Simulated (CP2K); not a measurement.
Consider 3-methylpyridine at its PBE geometry (Å).

```xyz
14

C    -2.0886    0.1541    0.0254
C    -0.5952   -0.0242   -0.0206
C     0.2934    1.0259    0.2405
C     1.6672    0.7884    0.2010
C     2.1173   -0.5014   -0.0938
N     1.2906   -1.5289   -0.3546
C    -0.0279   -1.2736   -0.3181
H    -2.5934   -0.5480   -0.6513
H    -2.3821    1.1742   -0.2544
H    -2.4771   -0.0336    1.0384
H    -0.0888    2.0230    0.4675
H     2.3814    1.5890    0.3930
H     3.1866   -0.7239   -0.1296
H    -0.6836   -2.1210   -0.5433
```

Method: CP2K XAS_TDP, all-electron GAPW, PBEh(45%), aug-cc-pVDZ, TDA, GW2X-corrected core level, no relativity.

**Question.** Predict the bright core excitations at the N K edge.

Leading lines: N6 399.57 eV. The leading line of an atom is its first one with 35 % of the strongest within 2.5 eV of its lowest line over the strength cut. Core ionisation energies at this level: N6 405.30 eV.

The first six lines of each atom with a strength over 0.0015:

```tsv
atom	energy (eV)	states	strength, one atom	above the computed threshold
N6 (bonded to 2 C)	399.57	1	0.0513	
	406.28	1	0.0025	yes
	406.52	1	0.0052	yes
	407.01	1	0.0033	yes
	407.17	1	0.0020	yes
	407.49	1	0.0018	yes
```

Lines are vertical, at one geometry, with no vibrational structure. GW2X ionisation energies and lines can be off by 1 to 2 eV either way, and a good line position may hide errors that cancel. These values hold no scalar relativity, about 0.2 eV for N 1s. Rydberg lines, and the discretised continuum above threshold, depend on the basis and the box.

Run time: 34 s on 2 threads of Arm Neoverse V2, shared host (CP2K, core-level spectrum, PBEh(45%), all-electron, C6H7N, 14 atoms, basis aug-cc-pVDZ).

[Banner, clock and machine lines of the logs are left out without a mark of their own.]

[Logs are printed without paths, hosts, clocks, repeated set-up lines and the standing remarks that a program may print on its own settings, such as how far it seeks lower states.]

[Hosts, paths, dates, database ids (printed as entryN), source tags and the programs' standing remarks are cut or masked in the printed files.]
